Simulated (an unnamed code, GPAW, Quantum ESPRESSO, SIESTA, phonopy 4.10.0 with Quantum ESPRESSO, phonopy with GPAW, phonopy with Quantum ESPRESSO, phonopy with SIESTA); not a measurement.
# RbSnH3 (Pm-3m): frozen phonons in the unit cell

Is this structure of RbSnH3 (Pm-3m) stable at the zone centre, and do the programs agree?

Calculated with Quantum ESPRESSO 7.5; DFT PBEsol, plane waves, GBRV ultrasoft pseudopotentials (first level).

The structure was built from a prototype and need not be the compound's stable phase.

## 1. Set-up

Symmetry: Pm-3m, No. 221, cubic system. Conventional cell: a = 4.520 Å, b = 4.520 Å, c = 4.520 Å, α = 90.00°, β = 90.00°, γ = 90.00°. Nearest to Rb lie 12 H at 3.20 Å. Nearest to Sn lie 6 H at 2.26 Å. Nearest to H lie 2 Sn at 2.26 Å and 4 Rb at 3.20 Å and 8 H at 3.20 Å. Farther neighbours are not listed.

## 2. A probe with smearing

A cheap run with smearing and empty bands tells whether the crystal has a gap, which sets the smearing width and the k meshes later on.

This step: DFT PBEsol, scalar-relativistic, plane waves, PAW; PAW set soft_1 (unnamed code).

File input.yaml:

```yaml
crystal:
  lattice:
    - [4.5202, 0.0, 0.0]
    - [0.0, 4.5202, 0.0]
    - [0.0, 0.0, 4.5202]
  atoms:
    - { symbol: Rb, position: [0.0, 0.0, 0.0] }
    - { symbol: Sn, position: [0.5, 0.5, 0.5] }
    - { symbol: H, position: [0.5, 0.5, 0.0] }
    - { symbol: H, position: [0.5, 0.0, 0.5] }
    - { symbol: H, position: [0.0, 0.5, 0.5] }
kpoints:
  mp_grid: { grid: [4, 4, 4] }
hamiltonian:
  xc: pbesol
  pseudopotentials: { kind: paw, paw: { folder: soft_1 }, xc_functional: pbe }
scf:
  occupations: { method: gaussian, width: 0.1 }
output:
  forces: true
  stress: true
  eigenvalues: true
```

Started as:

```console
$ dft run input.yaml --threads 2 --pin off --max-ram 5120MiB --backend cpu --events-out ev --progress --plain --runs-dir out
```

Numbers of over 12 decimals in the logs are rounded to 6 here.

The program printed:

```text
Engine: dft, aarch64-unknown-linux-gnu
Pseudopotentials: kind: paw
Pseudopotential: Rb, paw, valence charge 9, recommended cutoff 420 eV (normal), soft_1/Rb.paw
Pseudopotential: Sn, paw, valence charge 14, recommended cutoff 420 eV (normal), soft_1/Sn.paw
Pseudopotential: H, paw, valence charge 1, recommended cutoff 420 eV (normal), soft_1/H.paw
Functional definition: PBEsol
  exchange = pbesol_x
  correlation = pbesol_c
Crystal: 5 atoms, lattice volume = 92.358 Å³
Basis set: ecut = 420 eV, 1839 PW (Γ), exchange–correlation on 64×64×64 points (8 copies of the dense FFT grid, shifted against one another)
Bands: 18, of which v1, the nominal top of the filled ones, is band 13 counted from 1 (12 counted from 0)
Symmetry: 48 space group operations
Space group: Pm-3m (ITA 221), of the structure as read, at distance tolerance 4.5e-5 Å
k-points: 10 of 64
Non-local potential: Rb, projectors of the file, l = 0: 3, l = 1: 2, l = 2: 2
[...]
--- Forces (eV/Å), atoms counted from 1 ---
  atom   1  Rb    -0.00000000     0.00000000     0.00000000
  atom   2  Sn     0.00000000     0.00000000    -0.00000000
  atom   3  H     -0.00000000     0.00000000    -0.00000000
  atom   4  H     -0.00000000     0.00000000     0.00000000
  atom   5  H      0.00000000    -0.00000000     0.00000000
  max |Σ_I F_I| component: 1.41e-29 eV/Å
--- Stress (GPa, compression-positive) ---
       -2.600924       0.000000       0.000000
        0.000000      -2.600924       0.000000
        0.000000       0.000000      -2.600924
  P = ⅓ Tr σ = -2.6009 GPa (-26.009 kbar)
--- Band table (eV; the first three rows and the last of 10) ---
  k-point 0: bands = [... 9 lower, -3.6166, 3.0860, 3.0860, 5.8270, 5.8270, 5.8270, 7.0236, 10.6217, ... 1 higher]
  k-point 1: bands = [... 9 lower, -3.1937, 1.5941, 3.2214, 5.8171, 5.8171, 5.8552, 9.4816, 9.5058, ... 1 higher]
  k-point 2: bands = [... 9 lower, -2.6238, 0.3316, 3.3738, 5.7976, 5.7976, 6.4062, 8.7287, 9.2515, ... 1 higher]
  k-point 9: bands = [... 9 lower, -1.0447, 0.7228, 0.7228, 0.7228, 8.8401, 8.8401, 8.8401, 12.0887, ... 1 higher]
[key lines of the parts left out:]
SCF converged after 7 iterations
Free energy (F): -9213.085213 eV
Fermi energy:    5.796940 eV
```

Wall time 2.3 s (2 threads of Arm Neoverse N1, shared host); peak memory 0.3 GiB; 3.8 s of CPU time.

Worked out from the results:

* pressure: -2.601 GPa
* volume per atom: 18.47 Å³
* gap on the k-mesh: 0 eV

No gap opens on this mesh, so smearing is kept; the start stands at -2.6 GPa.

## 3. Relaxing the cell, Quantum ESPRESSO PBEsol

A level has its own equilibrium cell, which is sought here; levels that aren't relaxed below take the first one's cell. Plane waves with GBRV ultrasoft potentials: the basis doesn't move with the atoms and converges with the cutoff.

This step: DFT PBEsol, plane waves, GBRV ultrasoft pseudopotentials (Quantum ESPRESSO 7.5).

File relax.py:

```python
import os
import numpy as np
from ase.io import read, write
from ase.calculators.espresso import Espresso, EspressoProfile
from ase.constraints import FixSymmetry
from ase.optimize import BFGS
from ase.filters import FrechetCellFilter

def calculator(label):
    return Espresso(profile=EspressoProfile(command='mpirun -n 2 pw.x -nk 2', pseudo_dir=os.path.abspath('pseudo')), directory=label,
                    pseudopotentials={'Rb': 'Rb.upf', 'Sn': 'Sn.upf', 'H': 'H.upf'}, kpts=(8, 8, 8),
                    input_data=dict(ecutwfc=54.0, ecutrho=324.0, occupations='smearing', smearing='fd', degauss=0.00735, conv_thr=1e-10,
                                    mixing_beta=0.7, electron_maxstep=200, tprnfor=True, tstress=True))

atoms = read('POSCAR')
atoms.set_constraint(FixSymmetry(atoms, symprec=1e-3))
atoms.calc = calculator('relax')
opt = BFGS(FrechetCellFilter(atoms), trajectory='relax.traj')
if not opt.run(fmax=0.002, steps=80):
    raise RuntimeError('relaxation not converged')
print('cell', atoms.cell.cellpar().round(4), 'volume per atom', round(atoms.get_volume() / len(atoms), 4))
```

File POSCAR:

```
Rb Sn H 
 1.0000000000000000
     4.5202000000000000    0.0000000000000000    0.0000000000000000
     0.0000000000000000    4.5202000000000000    0.0000000000000000
     0.0000000000000000    0.0000000000000000    4.5202000000000000
 Rb  Sn  H  
   1   1   3
Direct
  0.0000000000000000  0.0000000000000000  0.0000000000000000
  0.5000000000000000  0.5000000000000000  0.5000000000000000
  0.5000000000000000  0.5000000000000000  0.0000000000000000
  0.5000000000000000  0.0000000000000000  0.5000000000000000
  0.0000000000000000  0.5000000000000000  0.5000000000000000
```

Started as:

```console
$ python relax.py
```

The program printed:

```text
[clock times left out]
Step          Energy          fmax
BFGS:    0    -2931.494491        0.393128
BFGS:    1    -2931.500266        0.385331
BFGS:    2    -2931.603405        0.045634
BFGS:    3    -2931.600835        0.006727
BFGS:    4    -2931.601373        0.000177
cell [ 4.3178  4.3178  4.3178 90.     90.     90.    ] volume per atom 16.0999
```

The steps of the relaxation:

```tsv
step	energy less that of the first step (eV)	volume (Å³)
1	0.0000	92.36
2	-0.0058	92.05
3	-0.1089	81.64
4	-0.1063	80.33
5	-0.1069	80.50
```

```tsv
conventional cell, symmetrised	before	after	change
a (Å)	4.520	4.318	-4.5 %
b (Å)	4.520	4.318	-4.5 %
c (Å)	4.520	4.318	-4.5 %
volume (Å³/atom)	18.47	16.10	-12.8 %
```

The relaxed structure:

```
Rb Sn H
1.0
     4.31782    0.00000    0.00000
     0.00000    4.31782    0.00000
     0.00000    0.00000    4.31782
Rb Sn H
1 1 3
Direct
  0.00000 0.00000 0.00000
  0.50000 0.50000 0.50000
  0.50000 0.50000 0.00000
  0.50000 0.00000 0.50000
  0.00000 0.50000 0.50000
```

Numbers from this step:

```yaml
volume_per_atom: 16.10 Å³
```

The cutoff is raised for this step, since the stress converges more slowly than the forces and a low one would shrink the cell.

## 4. Forces on displaced atoms, Quantum ESPRESSO PBEsol (own cell)

At the zone centre all cells move alike, so single atoms of the unit cell are moved, by 0.01 Å along the few directions that symmetry leaves unlike.

File forces.py:

```python
import os
import numpy as np
from ase.io import read, write
from ase.calculators.espresso import Espresso, EspressoProfile
from glob import glob

def calculator(label):
    return Espresso(profile=EspressoProfile(command='mpirun -n 2 pw.x -nk 2', pseudo_dir=os.path.abspath('pseudo')), directory=label,
                    pseudopotentials={'Rb': 'Rb.upf', 'Sn': 'Sn.upf', 'H': 'H.upf'}, kpts=(8, 8, 8),
                    input_data=dict(ecutwfc=40.0, ecutrho=240.0, occupations='smearing', smearing='fd', degauss=0.00735, conv_thr=1e-10,
                                    mixing_beta=0.7, electron_maxstep=200, tprnfor=True, tstress=False))

forces = []
for name in sorted(glob('POSCAR-*')):
    atoms = read(name, format='vasp')
    atoms.calc = calculator(name.replace('POSCAR', 'disp'))
    forces.append(atoms.get_forces())
    print(name, 'energy', round(atoms.get_potential_energy(), 6), 'eV  largest force', round(float(abs(forces[-1]).max()), 5), 'eV/A', flush=True)
np.save('forces.npy', np.array(forces))
```

File POSCAR:

```
Rb Sn H 
 1.0000000000000000
     4.3178167999999975    0.0000000000000000    0.0000000000000000
     0.0000000000000000    4.3178167999999975    0.0000000000000000
     0.0000000000000000    0.0000000000000000    4.3178167999999975
 Rb  Sn  H  
   1   1   3
Direct
  0.0000000000000000  0.0000000000000000  0.0000000000000000
  0.5000000000000000  0.5000000000000000  0.5000000000000000
  0.5000000000000000  0.5000000000000000  0.0000000000000000
  0.5000000000000000  0.0000000000000000  0.5000000000000000
  0.0000000000000000  0.5000000000000000  0.5000000000000000
```

File displace.py:

```python
import phonopy
from phonopy.interface.calculator import read_crystal_structure, write_supercells_with_displacements

cell, info = read_crystal_structure('POSCAR', interface_mode='vasp')
ph = phonopy.Phonopy(cell, supercell_matrix=[1, 1, 1], primitive_matrix='P')
ph.generate_displacements(distance=0.01)
write_supercells_with_displacements('vasp', ph.supercell, ph.supercells_with_displacements)
ph.save('phonopy_disp.yaml')
print(len(ph.supercells_with_displacements), 'displaced supercells of', len(ph.supercell), 'atoms')
```

Started as:

```console
$ python displace.py
$ python forces.py
```

The program printed:

```text
POSCAR-001 energy -2931.477627 eV  largest force 0.0166 eV/A
POSCAR-002 energy -2931.477653 eV  largest force 0.03581 eV/A
POSCAR-003 energy -2931.477773 eV  largest force 0.03385 eV/A
```

The largest force components lie between 0.017 and 0.036 eV/Å. The forces are taken at 40 Ry, well under the cutoff of the relaxation, so they carry a larger basis error.

## 5. From forces to phonons, Quantum ESPRESSO PBEsol (own cell)

Forces over shifts give the constants, symmetry fills in the rest, and the drift of the forces is removed so that the acoustic modes vanish at Γ.

File phonons.py:

```python
import numpy as np
import phonopy

ph = phonopy.load('phonopy_disp.yaml', produce_fc=False, is_nac=False)
f = np.load('forces.npy')
ph.forces = f - f.mean(axis=1, keepdims=True)
ph.produce_force_constants()
ph.symmetrize_force_constants()
ph.run_qpoints([[0, 0, 0]])
print('THz', np.round(ph.qpoints.frequencies[0], 3))
ph.set_irreps([0, 0, 0], degeneracy_tolerance=0.05)
ph.show_irreps()
```

Started as:

```console
$ python phonons.py
```

The program printed:

```text
THz [-34.195 -34.195 -34.195  -0.      0.      0.      2.482   2.482   2.482
  17.185  17.185  17.185  17.606  17.606  17.606]

-------------------------------
  Irreducible representations
-------------------------------
q-point: [0. 0. 0.]
Point group: m-3m
Point group at q-point: m-3m

Original rotation matrices:

     1         2         3         4         5         6
 --------  --------  --------  --------  --------  --------
  1  0  0  -1  0  0   0 -1  0   0  1  0  -1  0  0   1  0  0
  0  1  0   0 -1  0   1  0  0  -1  0  0   0 -1  0   0  1  0
  0  0  1   0  0 -1   0  0  1   0  0 -1   0  0  1   0  0 -1

     7         8         9        10        11        12
 --------  --------  --------  --------  --------  --------
  0  1  0   0 -1  0   1  0  0  -1  0  0   0 -1  0   0  1  0
 -1  0  0   1  0  0   0 -1  0   0  1  0  -1  0  0   1  0  0
  0  0  1   0  0 -1   0  0 -1   0  0  1   0  0 -1   0  0  1

    13        14        15        16        17        18
 --------  --------  --------  --------  --------  --------
 -1  0  0   1  0  0   0  1  0   0 -1  0   0  0  1   0  0 -1
  0  1  0   0 -1  0   1  0  0  -1  0  0   1  0  0  -1  0  0
  0  0 -1   0  0  1   0  0 -1   0  0  1   0  1  0   0 -1  0

    19        20        21        22        23        24
 --------  --------  --------  --------  --------  --------
  0  0  1   0  0 -1   0  0  1   0  0 -1   0  0  1   0  0 -1
  0 -1  0   0  1  0  -1  0  0   1  0  0   0  1  0   0 -1  0
  1  0  0  -1  0  0   0 -1  0   0  1  0  -1  0  0   1  0  0

    25        26        27        28        29        30
 --------  --------  --------  --------  --------  --------
  0  0 -1   0  0  1   0  0 -1   0  0  1   0  0 -1   0  0  1
  1  0  0  -1  0  0   0 -1  0   0  1  0  -1  0  0   1  0  0
  0 -1  0   0  1  0  -1  0  0   1  0  0   0  1  0   0 -1  0

    31        32        33        34        35        36
 --------  --------  --------  --------  --------  --------
  0  0 -1   0  0  1   0  1  0   0 -1  0   1  0  0  -1  0  0
[...]
37        38        39        40        41        42
 --------  --------  --------  --------  --------  --------
[...]
43        44        45        46        47        48
 --------  --------  --------  --------  --------  --------
[...]
Transformation matrix:

 1.000  0.000  0.000
 0.000  1.000  0.000
 0.000  0.000  1.000

Rotation matrices after transformation matrix:

     E         i        C4        S4       C4^2       sgh
 --------  --------  --------  --------  --------  --------
[...]
C4        S4       C4^2       sgh       C2        sgd
 --------  --------  --------  --------  --------  --------
[...]
C4^2       sgh       C2        sgd       C3        S6
 --------  --------  --------  --------  --------  --------
[...]
C2        sgd       C3        S6        C4        S4
 --------  --------  --------  --------  --------  --------
[...]
C3        S6        C2        sgd       C3        S6
 --------  --------  --------  --------  --------  --------
[...]
C4        S4        C3        S6        C4        S4
 --------  --------  --------  --------  --------  --------
[...]
0  1  0   0 -1  0   0  0  1   0  0 -1   0  0  1   0  0 -1
  1  0  0  -1  0  0   1  0  0  -1  0  0   0 -1  0   0  1  0

    C3        S6        C2        sgd       C3        S6
 --------  --------  --------  --------  --------  --------
  0 -1  0   0  1  0  -1  0  0   1  0  0   0 -1  0   0  1  0
  0  0  1   0  0 -1   0  0  1   0  0 -1   0  0 -1   0  0  1
 -1  0  0   1  0  0   0  1  0   0 -1  0   1  0  0  -1  0  0

    C2        sgd       C3        S6        C4        S4
 --------  --------  --------  --------  --------  --------
 -1  0  0   1  0  0   0  1  0   0 -1  0   1  0  0  -1  0  0
  0  0 -1   0  0  1   0  0 -1   0  0  1   0  0 -1   0  0  1
  0 -1  0   0  1  0  -1  0  0   1  0  0   0  1  0   0 -1  0

Character table:

  1 ( -34.195): T1u
    ( 3,   0.0) ( 3, 180.0) ( 1,   0.0) ( 1, 180.0) ( 1, 180.0) ( 1,   0.0)
    ( 1,   0.0) ( 1, 180.0) ( 1, 180.0) ( 1,   0.0) ( 1, 180.0) ( 1,   0.0)
    ( 1, 180.0) ( 1,   0.0) ( 1, 180.0) ( 1,   0.0) ( 0,   0.0) ( 0,   0.0)
    ( 1, 180.0) ( 1,   0.0) ( 0,   0.0) ( 0,   0.0) ( 1,   0.0) ( 1, 180.0)
    ( 0,   0.0) ( 0,   0.0) ( 1, 180.0) ( 1,   0.0) ( 0,   0.0) ( 0,   0.0)
    ( 1,   0.0) ( 1, 180.0) ( 0,   0.0) ( 0,   0.0) ( 1,   0.0) ( 1, 180.0)
    ( 0,   0.0) ( 0,   0.0) ( 1, 180.0) ( 1,   0.0) ( 0,   0.0) ( 0,   0.0)
    ( 1, 180.0) ( 1,   0.0) ( 0,   0.0) ( 0,   0.0) ( 1,   0.0) ( 1, 180.0)

  4 (   0.000): T1u
    ( 3,   0.0) ( 3, 180.0) ( 1,   0.0) ( 1, 180.0) ( 1, 180.0) ( 1,   0.0)
    ( 1,   0.0) ( 1, 180.0) ( 1, 180.0) ( 1,   0.0) ( 1, 180.0) ( 1,   0.0)
    ( 1, 180.0) ( 1,   0.0) ( 1, 180.0) ( 1,   0.0) ( 0,   0.0) ( 0,   0.0)
    ( 1, 180.0) ( 1,   0.0) ( 0,   0.0) ( 0,   0.0) ( 1,   0.0) ( 1, 180.0)
    ( 0,   0.0) ( 0,   0.0) ( 1, 180.0) ( 1,   0.0) ( 0,   0.0) ( 0,   0.0)
    ( 1,   0.0) ( 1, 180.0) ( 0,   0.0) ( 0,   0.0) ( 1,   0.0) ( 1, 180.0)
    ( 0,   0.0) ( 0,   0.0) ( 1, 180.0) ( 1,   0.0) ( 0,   0.0) ( 0,   0.0)
    ( 1, 180.0) ( 1,   0.0) ( 0,   0.0) ( 0,   0.0) ( 1,   0.0) ( 1, 180.0)

  7 (   2.482): T1u
[...]
10 (  17.185): T2u
[...]
13 (  17.606): T1u
    ( 3,   0.0) ( 3, 180.0) ( 1,   0.0) ( 1, 180.0) ( 1, 180.0) ( 1,   0.0)
    ( 1,   0.0) ( 1, 180.0) ( 1, 180.0) ( 1,   0.0) ( 1, 180.0) ( 1,   0.0)
    ( 1, 180.0) ( 1,   0.0) ( 1, 180.0) ( 1,   0.0) ( 0,   0.0) ( 0,   0.0)
    ( 1, 180.0) ( 1,   0.0) ( 0,   0.0) ( 0,   0.0) ( 1,   0.0) ( 1, 180.0)
    ( 0,   0.0) ( 0,   0.0) ( 1, 180.0) ( 1,   0.0) ( 0,   0.0) ( 0,   0.0)
    ( 1,   0.0) ( 1, 180.0) ( 0,   0.0) ( 0,   0.0) ( 1,   0.0) ( 1, 180.0)
    ( 0,   0.0) ( 0,   0.0) ( 1, 180.0) ( 1,   0.0) ( 0,   0.0) ( 0,   0.0)
    ( 1, 180.0) ( 1,   0.0) ( 0,   0.0) ( 0,   0.0) ( 1,   0.0) ( 1, 180.0)
```

Numbers from this step:

```yaml
highest_optical_zone_centre_mode_no_lo_to_term: 587.3 cm⁻¹
lowest_optical_zone_centre_mode: -1141 cm⁻¹
```

No LO-TO term; unit eigenvectors of the mass-weighted matrix. The modes at Γ (shares of kinetic energy by element, %) (negative means imaginary):

```tsv
mode	frequency (cm⁻¹)	symmetry	Rb %	Sn %	H %
1	-1140.6	T1u	0	0	99
2	-1140.6	T1u	0	0	99
3	-1140.6	T1u	0	0	99
4	0.0	T1u	41	57	1
5	0.0	T1u	41	57	1
6	0.0	T1u	41	57	1
7	82.8	T1u	59	41	1
8	82.8	T1u	59	41	1
9	82.8	T1u	59	41	1
10	573.2	T2u	0	0	100
11	573.2	T2u	0	0	100
12	573.2	T2u	0	0	100
13	587.3	T1u	0	1	99
14	587.3	T1u	0	1	99
15	587.3	T1u	0	1	99
```

Displacements in mode 2 (-1140.6 cm⁻¹), the largest set to 1:
```
Rb1  0.00  0.00  0.00
Sn2  0.00 -0.01  0.00
H3   0.00 -0.03 -0.01
H4   0.00  1.00  0.00
H5   0.00 -0.03  0.00
```

Displacements in mode 10 (573.2 cm⁻¹), the largest set to 1:
```
Rb1  0.00  0.00  0.00
Sn2  0.00  0.00  0.00
H3   0.02  1.00  0.00
H4  -0.02  0.00  0.00
H5   0.00 -1.00  0.00
```

The lowest optical mode at Γ is imaginary, 1141i cm⁻¹.

## 6. Forces on displaced atoms, GPAW LDA

Plane waves don't move with the atoms and converge with the cutoff; the PAW setups add fixed atomic parts.

This step: DFT LDA, scalar-relativistic, plane waves, GPAW PAW setups (GPAW 26.7.0).

File forces.py:

```python
import os
import numpy as np
from ase.io import read, write
from gpaw import GPAW, PW, FermiDirac
from glob import glob
from ase.parallel import parprint, world

def calculator(label):
    return GPAW(mode=PW(650), xc='LDA', kpts={'size': (8, 8, 8), 'gamma': True}, occupations=FermiDirac(0.1),
                convergence={'forces': 1e-4, 'density': 1e-7}, maxiter=200, txt=label + '.txt')

forces = []
for name in sorted(glob('POSCAR-*')):
    atoms = read(name, format='vasp')
    atoms.calc = calculator(name.replace('POSCAR', 'disp'))
    forces.append(atoms.get_forces())
    parprint(name, 'energy', round(atoms.get_potential_energy(), 6), 'eV  largest force', round(float(abs(forces[-1]).max()), 5), 'eV/A', flush=True)
if world.rank == 0:
    np.save('forces.npy', np.array(forces))
```

POSCAR is that of step 4.

displace.py is that of step 4.

Started as:

```console
$ python displace.py
$ mpirun -n 2 gpaw python forces.py
```

The program printed:

```text
POSCAR-001 energy -16.120192 eV  largest force 0.01614 eV/A
POSCAR-002 energy -16.120257 eV  largest force 0.03889 eV/A
POSCAR-003 energy -16.120357 eV  largest force 0.0356 eV/A
```

Numbers from this step:

```
net force left over, by displaced cell : 0, 0, 0 eV/Å
```

The largest force components lie between 0.016 and 0.039 eV/Å.

(Part 1 of 3 ends here.)

[Host names and launcher messages were left out of these logs when they were recorded.]

[Logs are printed without paths, hosts, clocks, repeated set-up lines and the standing remarks that a program may print on its own settings, such as how far it seeks lower states.]

[Hosts, paths, dates, database ids (printed as entryN), source tags and the programs' standing remarks are cut or masked in the printed files.]
